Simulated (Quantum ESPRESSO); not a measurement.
# The valence band of AlV2C as photoemission sees it

Wanted: projected DOS of AlV2C, weighted into photoemission and X-ray emission spectra, at several levels of theory.

Program: Quantum ESPRESSO 7.5. Level of theory: DFT, LDA, plane waves, ultrasoft GBRV pseudopotentials, scalar-relativistic, in the first sound run; inputs show where later runs differ. Results are calculated unless marked as measured.

Most raw output is cut from this account.

### 1. Starting point

Symmetry: P6_3/mmc, No. 194, hexagonal system. Conventional cell: a = 2.888 Å, b = 2.888 Å, c = 13.105 Å, α = 90.00°, β = 90.00°, γ = 120.00°. Nearest to V lie 3 C at 2.02 Å and 3 Al at 2.72 Å. Nearest to Al lie 6 V at 2.72 Å and 6 Al at 2.89 Å. Nearest to C lie 6 V at 2.02 Å. Farther neighbours are not listed.

As a file:

```cif
data_structure
_symmetry_space_group_name_H-M 'P6_3/mmc'
_symmetry_Int_Tables_number 194
_cell_length_a 2.8876
_cell_length_b 2.8876
_cell_length_c 13.1048
_cell_angle_alpha 90.000
_cell_angle_beta 90.000
_cell_angle_gamma 120.000
_cell_volume 94.63
loop_
_atom_site_label
_atom_site_type_symbol
_atom_site_symmetry_multiplicity
_atom_site_Wyckoff_symbol
_atom_site_fract_x
_atom_site_fract_y
_atom_site_fract_z
_atom_site_occupancy
V1 V 4 f 0.33333 0.66667 0.91362 1
Al1 Al 2 c 0.66667 0.33333 0.75000 1
C1 C 2 a 0.00000 0.00000 0.50000 1
```

### 2. The base run: self-consistent run

First the self-consistent run; potential, DOS and bands follow from it in later steps.

The input, scf.in:

```
&control
  calculation = 'scf'
  prefix = 'pes'
  outdir = './tmp'
  pseudo_dir = './pp'
  tprnfor = .true.
  tstress = .true.
/
&system
  ibrav = 0
  nat = 8
  ntyp = 3
  ecutwfc = 40.0
  ecutrho = 200.0
  occupations = 'smearing'
  nbnd = 55
  smearing = 'fd'
  degauss = 0.00367
  nspin = 2
  starting_magnetization(1) = 0.154
/
&electrons
  conv_thr = 4.8e-08
  mixing_beta = 0.3
  electron_maxstep = 120
/
ATOMIC_SPECIES
V 50.9415 v_lda_v1.4.uspp.F.UPF
Al 26.9815 al_lda_v1.uspp.F.UPF
C 12.0110 c_lda_v1.2.uspp.F.UPF
CELL_PARAMETERS angstrom
 2.887599073 0.000000000 0.000000000
 -1.443799536 2.500734153 0.000000000
 0.000000000 0.000000000 13.104823110
ATOMIC_POSITIONS crystal
V 0.333333333 0.666666667 0.913615780
V 0.666666667 0.333333333 0.086384220
V 0.666666667 0.333333333 0.413615780
V 0.333333333 0.666666667 0.586384220
Al 0.666666667 0.333333333 0.750000000
Al 0.333333333 0.666666667 0.250000000
C 0.000000000 0.000000000 0.500000000
C 0.000000000 0.000000000 0.000000000
K_POINTS automatic
12 12 4 0 0 0
```

Command:

```
> OMP_NUM_THREADS=1 mpirun -n 4 pw.x -nk 4 -in scf.in > scf.out
```

Wall time 89 s (4 MPI ranks of Arm Neoverse V2, shared host).

This step gave:

| Property | Result |
| --- | --- |
| free energy | -8394.7399 eV |
| Fermi energy | 13.63 eV |
| pressure | -8.681 GPa |

The run ends at a pressure of -8.68 GPa, with forces up to 0.62 eV/Å.

### 3. The base run: levels for the DOS

The levels for the density of states are solved on the fixed potential, without another SCF cycle.

nscf.in, as its differences from scf.in of step 2:

```diff
@@ -1,3 +1,3 @@
 &control
-  calculation = 'scf'
+  calculation = 'nscf'
   prefix = 'pes'
@@ -5,4 +5,3 @@
   pseudo_dir = './pp'
-  tprnfor = .true.
-  tstress = .true.
+  verbosity = 'high'
 /
@@ -25,2 +24,3 @@
   electron_maxstep = 120
+  diago_full_acc = .true.
 /
@@ -44,2 +44,2 @@
 K_POINTS automatic
-12 12 4 0 0 0
+18 18 4 0 0 0
```

Command:

```
> OMP_NUM_THREADS=1 mpirun -n 4 pw.x -nk 4 -in nscf.in > nscf.out
```

Elapsed: 86 s, on 4 MPI ranks; 5.8 min of CPU time.

Numbers from this step:

```yaml
fermi_energy: 13.64 eV
```

### 4. Projected DOS and spectra

projwfc.x splits the states by atom and shell, which the spectra need, since each shell has its own cross section.

The input, projwfc.in:

```
&projwfc
  prefix = 'pes'
  outdir = './tmp'
  filpdos = 'pes'
  ngauss = 0
  degauss = 0.00735
  DeltaE = 0.05
  Emin = -16.36
  Emax = 25.64
/
```

Command:

```
> OMP_NUM_THREADS=1 mpirun -n 4 projwfc.x -nk 4 -in projwfc.in > projwfc.out
```

Wall time 4.2 s (4 MPI ranks).

This step gave:

```yaml
zero_of_energy: Fermi level
share_of_occupied_states_in_no_projected_shell: 0.0112 of the occupied states in the window
dos_at_the_fermi_level: 4.499 states/eV/cell
```

The DOS has structure finer than the step of the table below, so its rows give means over 0.5 eV, whole bins alone (the curve runs from -14.1 to 7.77 eV). Peaks (eV: height): total -4.03: 9.94, -1.53: 8.5, 0.97: 9, 1.47: 12.6; V 3d -4.03: 4.07, -1.53: 5.33, 0.97: 7.79, 1.47: 11.6; C 2p -4.83: 1.76, -4.03: 4.7, -3.23: 2.75, 5.67: 1.92; Al 3p -2.13: 2.07, -1.53: 2.19, 2.47: 0.788, 5.17: 0.826; C 2s -10.53: 3.31.

* holds the states left over by the projection beside any projected weight of its own. The DOS by E, zero at the Fermi level; means over each step; 7 of 8 lines; values in states/eV/cell:

```
E (eV)   total     V 3d     C 2p    Al 3p     C 2s    V 4s    Al 3s
 -13.0       0        0        0        0        0       0        0
 -12.5   0.255  0.00195  0.00108  0.00415    0.112   0.130  0.00104
 -12.0   0.999   0.0324   0.0149   0.0202    0.472   0.436  0.00277
 -11.5    1.28    0.111   0.0342   0.0237    0.677   0.396  0.00190
 -11.0    2.00    0.335   0.0485   0.0242     1.20   0.336  0.00120
 -10.5    3.38    0.846   0.0261   0.0168     2.25   0.168   6.6e-4
 -10.0  0.0922   0.0259   1.9e-4   2.1e-4   0.0629  9.9e-4   4.1e-6
  -9.5  1.8e-5        0        0        0        0  6.1e-6   1.1e-5
  -9.0   0.119   7.1e-4  0.00586  0.00828  0.00133  0.0341   0.0673
  -8.5   0.541   0.0121   0.0179   0.0843   0.0207   0.101    0.296
  -8.0   0.742   0.0362   0.0178    0.203   0.0312  0.0969    0.345
  -7.5   0.764   0.0600   0.0190    0.269   0.0239  0.0880    0.294
  -7.0   0.830   0.0941   0.0314    0.314   0.0180  0.0914    0.271
  -6.5    1.24    0.234    0.189    0.376   0.0150   0.152    0.265
  -6.0    2.68    0.721     1.02    0.369   0.0162   0.334    0.196
  -5.5    2.84    0.857     1.25    0.256   0.0240   0.291    0.120
  -5.0    3.66     1.13     1.43    0.473   0.0429   0.251    0.278
  -4.5    4.07     1.44     1.65    0.410   0.0289   0.150    0.320
  -4.0    6.86     2.78     3.11    0.398   0.0250   0.103    0.313
  -3.5    5.44     2.52     2.16    0.354   0.0135  0.0342    0.294
  -3.0    2.85     1.31    0.931    0.319   0.0112  0.0189    0.216
  -2.5    3.72     1.97    0.179     1.11   0.0665  0.0999    0.204
  -2.0    7.00     4.38    0.269     1.75   0.0411   0.193    0.189
  -1.5    7.12     4.68    0.219     1.66   0.0650   0.143    0.130
  -1.0    3.91     3.27   0.0584    0.321   0.0159  0.0816   0.0717
  -0.5    3.35     2.93   0.0635    0.225  0.00285  0.0408   0.0154
   0.0    4.42     3.99   0.0961    0.211  0.00489  0.0302  0.00552
   0.5    6.27     5.77    0.105    0.223   0.0119  0.0595  0.00707
   1.0    6.94     6.05    0.249    0.235   0.0186   0.135    0.101
   1.5    9.73     8.78    0.320    0.265   0.0387  0.0329    0.231
   2.0    7.15     5.88    0.471    0.553   0.0552  0.0555   0.0557
   2.5    4.27     3.02    0.329    0.711   0.0201  0.0646   0.0565
   3.0    3.25     1.71    0.439    0.654   0.0201  0.0692    0.233
   3.5    4.83     2.38    0.895    0.549    0.125   0.185    0.415
   4.0    5.66     2.74     1.14    0.575    0.310   0.193    0.395
   4.5    5.33     2.37     1.23    0.594    0.269   0.198    0.356
   5.0    5.70     2.10     1.11    0.719    0.279   0.655    0.282
   5.5    5.60     1.92     1.52    0.653    0.195   0.546    0.247
   6.0    2.74    0.705    0.583    0.480   0.0848   0.318    0.250
   6.5    1.41    0.223    0.157    0.464   0.0349   0.155    0.193
   7.0    1.72    0.287    0.141    0.577   0.0803   0.203    0.157
   7.5    2.95    0.456    0.172     1.03    0.136   0.332    0.154
```

This run's widths, added to any smearing of the DOS itself: Gaussian 0.2 eV, Lorentzian 0.05 eV. The intensity by binding energy, zero at the Fermi level; values in % of the maximum within 13 eV:

```
binding energy (eV)  21.2 eV  40.8 eV  1486.7 eV  5950 eV  9251.7 eV
                 -1    0.217    0.425      0.258    0.131      0.131
                  0     15.7     35.4       18.7     4.56       3.57
                  1     24.7     56.3       34.3     16.1       16.0
                  2     37.6     79.3       54.8     34.0       35.4
                  3     24.1     29.0       19.3     16.9       17.8
                  4     96.6     97.0       45.2     34.1       35.9
                  5     38.2     37.9       29.2     38.2       43.7
                  6     28.8     27.6       25.4     40.2       47.5
                  7     2.56     4.13       16.2     27.3       30.9
                  8     1.62     2.61       16.9     29.8       33.7
                  9    0.378    0.501       3.44     6.52       7.53
                 10    0.632     1.18       2.65     2.70       2.72
                 11     9.76     17.9       49.3     60.9       65.5
                 12        -     5.83       26.5     45.1       52.7
                 13        -    0.128      0.385    0.580      0.660
                 14        -   0.0588      0.132    0.181      0.202
```

Maxima picked by a test of local sharpness, so broad peaks and shoulders can be missing; peaks within 0.45 eV of a curve's cut are left out. Valence peaks, by row, the first 40 of 60 rows:

```
photon energy (eV)  binding energy (eV)  height (% of the maximum within 13 eV)  main shell  its share (%)
              21.2                10.55                                   23.29        C 2s           65.9
              21.2                5.951                                   29.24        C 2p          78.72
              21.2                5.251                                   37.15        C 2p          78.16
              21.2                4.851                                    41.9        C 2p          76.83
              21.2                4.051                                     100        C 2p          76.55
              21.2                3.301                                   73.27        C 2p          70.12
              21.2                2.101                                   39.64        V 3d          79.81
              21.2                1.551                                   41.57        V 3d          84.03
              21.2               0.9014                                   25.63        V 3d          94.25
              21.2               0.2014                                   26.86        V 3d           91.7
              40.8                10.55                                   43.42        C 2s          59.85
              40.8                7.001                                   4.214        V 3d           48.2
              40.8                6.001                                   27.99        C 2p          47.57
              40.8                4.851                                   41.54        V 3d          49.67
              40.8                4.051                                     100        V 3d           53.6
              40.8                3.301                                    81.8        V 3d          61.85
              40.8                2.101                                   82.64        V 3d          90.92
              40.8                1.551                                   89.69        V 3d          92.49
              40.8               0.9014                                   58.77        V 3d          97.61
              40.8               0.2014                                    60.1        V 3d          97.32
              1487                10.55                                     100        C 2s          85.55
              1487                8.101                                   17.79       Al 3s          73.16
              1487                7.601                                   16.15       Al 3s           70.2
              1487                7.051                                   16.97       Al 3s          66.94
              1487                6.501                                   19.26       Al 3s          57.41
              1487                6.001                                   25.74        V 4s          35.39
              1487                4.851                                   31.34       Al 3s          37.74
              1487                4.001                                   46.28        V 3d          58.53
              1487                3.351                                   38.52        V 3d          64.61
              1487                2.101                                   58.67        V 3d          64.48
              1487                1.551                                   59.53        V 3d          70.16
              1487               0.9014                                   35.06        V 3d          82.39
              1487               0.2014                                   31.79        V 3d          92.64
              5950                 11.8                                   47.33        V 4s          63.47
              5950                 11.5                                   50.27        V 4s          56.68
              5950                10.55                                     100        C 2s          83.19
              5950                8.101                                   31.46       Al 3s          71.52
              5950                7.601                                      28       Al 3s             70
              5950                7.051                                   28.72       Al 3s           68.4
              5950                6.501                                   32.04       Al 3s          59.68
```

The intensity has structure finer than the step of the table below, so its rows give means over 1 eV, whole bins alone (the curve runs from -14.1 to 1.47 eV). Peaks (eV: height): V L-alpha -10.6: 14.2, -3.9: 57.3, -1.6: 99.8; Al K-beta -1.9: 99.9; Al K-beta, E along x -6.4: 33.2, -1.8: 49.3; Al K-beta, E along y -6.4: 33.2, -1.8: 49.3; Al K-beta, E along z -1.9: 202.

Shapes are the site's partial DOS without matrix elements, which overweights lines from ligand s bands. Table of intensity by emission energy less the core level's binding energy, zero at the Fermi level; means over each step; 7 of 10 lines; values in % of the unpolarised maximum:

```
emission energy less the core level's binding energy (eV)  V L-alpha  Al K-beta  Al K-beta, E along x  Al K-beta, E along y  Al K-beta, E along z  Al L2,3     C K
                                                      -13      0.306      0.458                 0.365                 0.365                 0.643   0.0582  0.0673
                                                      -12       1.55       1.42                 0.857                 0.857                  2.55    0.635   0.628
                                                      -11       9.01       1.87                  1.51                  1.51                  2.60    0.374    1.47
                                                      -10       5.39       1.31                  1.46                  1.46                  1.01    0.127   0.336
                                                       -9      0.817       3.51                  4.79                  4.79                 0.935     29.0   0.442
                                                       -8       1.63       13.3                  19.3                  19.3                  1.46     92.7   0.966
                                                       -7       4.19       21.3                  30.4                  30.4                  3.15     76.9    3.19
                                                       -6       15.3       23.8                  28.9                  28.9                  13.7     54.5    30.5
                                                       -5       28.1       27.8                  30.8                  30.8                  21.6     71.4    51.4
                                                       -4       52.7       28.5                  33.8                  33.8                  17.9     86.3    85.8
                                                       -3       45.2       40.8                  36.8                  36.8                  48.6     66.2    39.1
                                                       -2       87.1       92.1                  48.0                  48.0                   180     50.3    9.25
                                                       -1       80.1       44.7                  32.0                  32.0                  69.9     20.2    3.86
                                                        0       40.7       11.6                  10.9                  10.9                  12.4     1.45    1.70
```

Sums over each group's atoms; left-over states aren't shared out by site. Site centres, by row:

```
group  element  shell  occupied states  centre of occupied part (eV)  centre up to the window's top (eV)
   V1        V     4s            1.893                        -7.445                              -1.558
   V1        V     3d            15.91                        -2.771                              0.2755
  Al5       Al     3s            1.948                        -5.278                              -0.909
  Al5       Al     3p            4.553                        -3.395                              0.5008
   C7        C     2s             2.62                        -10.36                              -6.617
   C7        C     2p            6.398                        -4.306                             -0.7727
```

Shapes are the site's partial DOS without matrix elements, which overweights lines from ligand s bands. Emission peaks, by row:

```
                line  energy (eV)  height (%)
           V L-alpha        -10.6       14.34
           V L-alpha       -3.951        57.3
           V L-alpha       -3.451        56.2
           V L-alpha       -1.651         100
           Al K-beta       -6.251       24.86
           Al K-beta       -4.751        30.3
           Al K-beta       -1.901         100
Al K-beta, E along x       -6.451       33.22
Al K-beta, E along x       -4.651       35.64
Al K-beta, E along x       -1.801       49.26
Al K-beta, E along y       -6.451       33.22
Al K-beta, E along y       -4.651       35.64
Al K-beta, E along y       -1.801       49.26
Al K-beta, E along z       -5.151       23.89
Al K-beta, E along z       -1.901       201.8
             Al L2,3       -8.151         100
             Al L2,3       -6.551       74.34
             Al L2,3       -4.651       93.55
             Al L2,3       -3.951       88.14
             Al L2,3       -2.301       58.51
                 C K       -4.051         100
                 C K       -2.151       10.35
      C K, E along x       -4.801       55.99
      C K, E along x       -3.351        97.3
      C K, E along x       -2.201       10.78
      C K, E along y       -4.801       55.99
      C K, E along y       -3.351        97.3
      C K, E along y       -2.201       10.78
      C K, E along z       -4.051         190
```

The spectra weight each projected shell by its atomic cross section (Dirac–Hartree–Slater) and angular factor, for linear light with the analyser at 10° from the polarisation. Broadening, on top of any smearing of the DOS itself: a Gaussian of 0.2 eV and a Lorentzian of 0.05 eV plus 0 times the binding energy (full widths), Fermi edge at 300 K. Curves are cut 10 eV under the photon energy, above any shell that the free atom's threshold puts out of reach, or at the lower edge of the window: 11.2 eV at 21.2 eV, 14.2 eV at 40.8 eV, 14.2 eV at 1486.7 eV, 14.2 eV at 5950 eV and 14.2 eV at 9251.7 eV. A star in tables and legends marks shells that hold the states left over by the projection (1.1 % of the filled ones), a stand-in for orbitals that the files don't project on. Dipole terms alone, which is rough above 3 keV; no background, satellites or final-state effects.

Share of each shell in the spectrum's area (%), by photon energy:

```
shell  21.2 eV  40.8 eV  1486.7 eV  5950 eV  9251.7 eV
 V 4s      0.4      0.5       13.7     37.0       43.1
 V 3d     42.7     69.6       37.9      5.8        2.8
Al 3s      1.1      1.4       19.5     32.8       33.2
Al 3p      0.3      1.4        3.4      1.1        0.7
 C 2s      4.2      6.6       23.7     22.5       19.7
 C 2p     51.1     20.4        0.8      0.2        0.1
```

Cross sections used, in Mb an electron:

```
shell  21.2 eV  40.8 eV  1486.7 eV  5950 eV  9251.7 eV
 V 4s    0.075    0.061     2.5e-4   1.2e-5     3.8e-6
 V 3d      2.0      1.9     1.4e-4   4.7e-7     6.8e-8
Al 3s     0.15     0.15     3.5e-4   1.0e-5     2.9e-6
Al 3p    0.070     0.10     4.0e-5   3.1e-7     5.9e-8
 C 2s     0.58     0.56     3.1e-4   5.1e-6     1.3e-6
 C 2p      2.7     0.84     9.8e-6   4.0e-8     6.5e-9
```

At the Fermi level the DOS is 4.50 states/eV a cell, and on the broadened curves V 3d holds 91 % of the total there.

[end of part 1 of 3]

[Logs are printed without paths, hosts, clocks, repeated set-up lines and the standing remarks that a program may print on its own settings, such as how far it seeks lower states.]

[Hosts, paths, dates, database ids (printed as entryN), source tags and the programs' standing remarks are cut or masked in the printed files.]

[Maps of the electrostatic potential energy from the unnamed code leave out the sawtooth potential of an applied field or a dipole correction, so their vacuum need not be flat; work functions include it.]

[Peak lists hold at most the 14 tallest peaks of each spectrum; further lines can be left out.]
